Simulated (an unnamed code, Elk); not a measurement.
# Bonding as seen by X-rays: MnAl2, part 2 of 2

The structure of MnAl2 used here is made up (a known structure type with other elements) and was relaxed beforehand with PBEsol. The aim is the Fourier transform of its all-electron density, F(hkl), set beside the sum over free spherical atoms that refinements use.

Elk 11.2.3 (patched build); all-electron DFT.

So far: The starting structure; Ground state and structure factors; The magnetisation density; The highest occupied states alone.

The structure was built from a prototype and need not be the compound's stable phase.

## Step 5: Another functional

Level of this step: DFT, LDA (Perdew-Wang), all-electron APW+lo, Dirac cores, scalar-relativistic bands, static density, ferromagnetic start (Elk).

The difference from free atoms is small, so it is set against the change that LDA (Perdew-Wang) makes.

Contents of elk.in:

```
tasks
  0
  195
  196

xctype
  3

spinpol
  .true.

rgkmax
  7.0

gmaxvr
  14.0

lmaxo
  7

lmaxapw
  8

swidth
  0.002

tshift
  .false.

ramdisk
  .false.

hmaxvr
  5.5

maxscl
  120

epspot
  1e-06

reducebf
  0.8

sppath
  './'

avec
  5.11240095541 0.00000000000 0.00000000000
  0.00000000000 5.11240095541 0.00000000000
  0.00000000000 0.00000000000 11.50076749479

atoms
  2
  'Mn.in'
  1
  -0.0000000000 0.0000000000 0.0000000000   0.000000 0.000000 -0.100000
  'Al.in'
  2
  0.5000000000 0.5000000000 0.7206194967   0.000000 0.000000 0.000000
  0.5000000000 0.5000000000 0.2793805033   0.000000 0.000000 0.000000

ngridk
  7 7 3
```

Started as:

```
$ OMP_NUM_THREADS=4 elk
```

Numbers of over 12 decimals in the logs are rounded to 6 here.

Output:

```text
┌─────────────────────────┐
│ Elk code version 11.2.3 │
└─────────────────────────┘

All units are atomic (Hartree, Bohr, etc.)

┌─────────────────────────────────────────────────┐
│ Ground-state run starting from atomic densities │
└─────────────────────────────────────────────────┘

Lattice vectors :
   5.112400955       0.000000000       0.000000000
   0.000000000       5.112400955       0.000000000
   0.000000000       0.000000000       11.50076749

Reciprocal lattice vectors :
   1.229008711       0.000000000       0.000000000
[...]
total charge                :    51.00000000
 error                       :   0.1292763221E-02

Moments :
 interstitial                :  -0.2288231008E-01
 muffin-tins
  species : 1 (Mn)
[...]
species : 2 (Al)
   atom 1                    :  -0.4035122905E-01
   atom 2                    :  -0.4035122905E-01
 total in muffin-tins        :    1.902433469
 total moment                :    1.879551159

┌──────────────────────────────┐
│ Self-consistent loop stopped │
└──────────────────────────────┘

Warning : core states of species 2 leak from the muffin-tin :   0.5064713624E-03

Wrote STATE.OUT
[key lines of the parts left out:]
total energy                :     -1640.3932583990
```

Against the first run R = 0.12 %; the largest change is -0.047 at 200. The moment goes from 1.90 to 1.88 μB.

## Step 6: A coarser k-mesh

About half the k-points along each axis test the sampling.

elk.in: that of step 5 with these lines changed.

```diff
@@ -6,3 +6,3 @@
 xctype
-  3
+  20
 
@@ -63,2 +63,2 @@
 ngridk
-  7 7 3
+  4 4 2
```

Started as:

```
$ OMP_NUM_THREADS=4 elk
```

Output:

```text
┌─────────────────────────┐
│ Elk code version 11.2.3 │
└─────────────────────────┘

All units are atomic (Hartree, Bohr, etc.)

┌─────────────────────────────────────────────────┐
│ Ground-state run starting from atomic densities │
└─────────────────────────────────────────────────┘

Lattice vectors :
   5.112400955       0.000000000       0.000000000
   0.000000000       5.112400955       0.000000000
   0.000000000       0.000000000       11.50076749

Reciprocal lattice vectors :
   1.229008711       0.000000000       0.000000000
[...]
total charge                :    51.00000000
 error                       :   0.1249200080E-02

Moments :
 interstitial                :  -0.3701544167E-01
 muffin-tins
  species : 1 (Mn)
[...]
species : 2 (Al)
   atom 1                    :  -0.4422755757E-01
   atom 2                    :  -0.4422755757E-01
 total in muffin-tins        :    1.807894646
 total moment                :    1.770879204

┌──────────────────────────────┐
│ Self-consistent loop stopped │
└──────────────────────────────┘

Warning : core states of species 2 leak from the muffin-tin :   0.4782474296E-03

Wrote STATE.OUT
[key lines of the parts left out:]
total energy                :     -1644.3135609288
```

Against the first run R = 0.04 %; the largest change is -0.024 at 005. The moment goes from 1.90 to 1.77 μB.

## Step 7: Basis size

A smaller basis shows how fast F responds to it; the change is likely larger than the basis error of the first run, but doesn't show convergence.

elk.in: that of step 6 with these lines changed.

```diff
@@ -12,3 +12,3 @@
 rgkmax
-  7.0
+  5.5
 
@@ -63,2 +63,2 @@
 ngridk
-  4 4 2
+  7 7 3
```

Started as:

```
$ OMP_NUM_THREADS=4 elk
```

Output:

```text
┌─────────────────────────┐
│ Elk code version 11.2.3 │
└─────────────────────────┘

All units are atomic (Hartree, Bohr, etc.)

┌─────────────────────────────────────────────────┐
│ Ground-state run starting from atomic densities │
└─────────────────────────────────────────────────┘

Lattice vectors :
   5.112400955       0.000000000       0.000000000
   0.000000000       5.112400955       0.000000000
   0.000000000       0.000000000       11.50076749

Reciprocal lattice vectors :
   1.229008711       0.000000000       0.000000000
[...]
total charge                :    51.00000000
 error                       :   0.9957342166E-03

Moments :
 interstitial                :  -0.4008185111E-01
 muffin-tins
  species : 1 (Mn)
[...]
species : 2 (Al)
   atom 1                    :  -0.5171562525E-01
   atom 2                    :  -0.5171562525E-01
 total in muffin-tins        :    1.942150301
 total moment                :    1.902068449

┌──────────────────────────────┐
│ Self-consistent loop stopped │
└──────────────────────────────┘

Warning : core states of species 2 leak from the muffin-tin :   0.4791078646E-03

Wrote STATE.OUT
[key lines of the parts left out:]
total energy                :     -1644.2815210458
```

Against the first run R = 0.05 %; the largest change is +0.030 at 200. The moment goes from 1.90 to 1.90 μB.

## Step 8: Settings against the effect

```
              run  R against the first run (%)  R against neutral atoms, low angle (%)
    PBE, rgkmax 7                         0.00                                    0.93
LDA (Perdew-Wang)                         0.12                                    0.92
     k-mesh 4×4×2                         0.04                                    0.92
       rgkmax 5.5                         0.05                                    0.96
```

## Step 9: Summary of results

| Quantity | Value |
| --- | --- |
| R against neutral atoms, sin θ/λ < 0.3 Å⁻¹ | 0.93 % |
| R against neutral atoms, 0.3 to 0.83 Å⁻¹ | 0.19 % |
| magnetic form factor over free-ion ⟨j0⟩, 0.12 to 0.35 Å⁻¹ | 1.09 |

**Reading.** Independent neutral atoms miss the calculated amplitudes by R = 0.93 % below 0.3 Å⁻¹ and 0.19 % from there to 0.83 Å⁻¹; by shells, 1.38 % below 0.15 Å⁻¹ (1 form), 0.91 % 0.15 to 0.3 (7 forms), 0.14 % 0.3 to 0.45 (14 forms), 0.20 % above 0.45 (71 forms). Bonding, aspherical density and the tables' own atoms all enter these figures, and the runs don't part them. The largest change of an amplitude is -0.46 electrons, at 003. The magnetic order is that of the start. No other order was tried here, and an antiferromagnetic one would change or move the magnetic intensity. Between 0.12 and 0.35 Å⁻¹ the magnetic form factor is 1.09 times the free-ion one; outside the Mn sphere lies 0.15 μB of the opposite sign, which lowers F_M(0) more than the finite-angle terms. The sphere holds 2.05 of the 1.90 μB; that share, the choice of ion, the size of the d shell and its asphericity all move this ratio. The window's part falls from 13.0 electrons at the origin to at most 0.88 between 0.45 and 0.83 Å⁻¹, where compact states inside the window still scatter. Below 0.3 Å⁻¹ the changes that finished (LDA (Perdew-Wang), k-mesh 4×4×2 and rgkmax 5.5) move F by R = 0.05 % at most, against the 0.93 % that separates it from free atoms. The magnetic factors move by R = 3.9 % (LDA (Perdew-Wang)), 7.7 % (k-mesh 4×4×2) and 0.6 % (rgkmax 5.5), so they aren't settled to better than that. Part of the difference isn't bonding: the tables are fits to free atoms and ions calculated by other methods than this functional. Thermal motion, anomalous dispersion and extinction are left out.

[Logs are printed without paths, hosts, clocks, repeated set-up lines and the standing remarks that a program may print on its own settings, such as how far it seeks lower states.]

[Hosts, paths, dates, database ids (printed as entryN), source tags and the programs' standing remarks are cut or masked in the printed files.]
